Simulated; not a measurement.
ScAlN2 (wurtzite [0001] superlattice), computed twice by G0W0.

The cell holds 12 atoms: 3 Al, 6 N and 3 Sc. Its edges and angles: a = 3.297 Å, b = 3.297 Å, c = 15.602 Å, α = 90.0°, β = 90.0°, γ = 120.0°. It derives from AlN. Regions: AlN, 6 atoms (3 Al and 3 N); ScN, 6 atoms (3 Sc and 3 N). The structure's axis is c.

```xyz
12
Lattice="3.2967 0.0000 0.0000 -1.6484 2.8551 0.0000 0.0000 0.0000 15.6018" Properties=species:S:1:pos:R:3 pbc="T T T"
Al    0.0000    1.9034    0.3294
N     0.0000    1.9034    2.2276
Al    1.6484    0.9517    2.7197
N     1.6484    0.9517    4.6211
Al    0.0000    1.9034    5.1128
N     0.0000    1.9034    6.9947
Sc    1.6484    0.9517    7.6536
N     1.6484    0.9517    9.7674
Sc    0.0000    1.9034   10.4673
N     0.0000    1.9034   12.5795
Sc    1.6484    0.9517   13.2822
N     1.6484    0.9517   15.4183
```

The structure was relaxed with PBEsol. The runs that relaxed it are not among those shown.

The first (start PBEsol, 6×6×2 mesh, 384 empty bands, screening to 110 eV, PAW set soft_1 files; 8 threads of Arm Neoverse N1, shared host) gave, on its mesh: starting gap 2.83 eV, G0W0 gap 4.26 eV, RPA ε∞ (mean) 5.58, 13 min.

The second gave: starting gap 2.83 eV, G0W0 gap 4.00 eV, RPA ε∞ (mean) 5.70, 96 s.

What was changed in the input? Choose among start, files, mesh, bands and cutoff, frequency model or another key.

Changed: empty bands from 384 to 97 and screening cutoff (eV) from 110.0 to 44. The starting gap stayed, which rules out the functional and points to the GW step. Other changes could give like numbers; this is the one that was made.

Limits: not at the basis limit.

[Paths, hosts, dates, memory and timing lines, banners, echoed tables and standing remarks are left out of the program output.]

[Logs are printed without paths, hosts, clocks, repeated set-up lines and the standing remarks that a program may print on its own settings, such as how far it seeks lower states.]

[Runs of the session that timed out or met a known fault of the program may be left out.]

[Cells called generated may have been cut or substituted from an entry of the Crystallography Open Database or the Materials Project.]

[Hosts, paths, dates, database ids (printed as entryN), source tags and the programs' standing remarks are cut or masked in the printed files.]
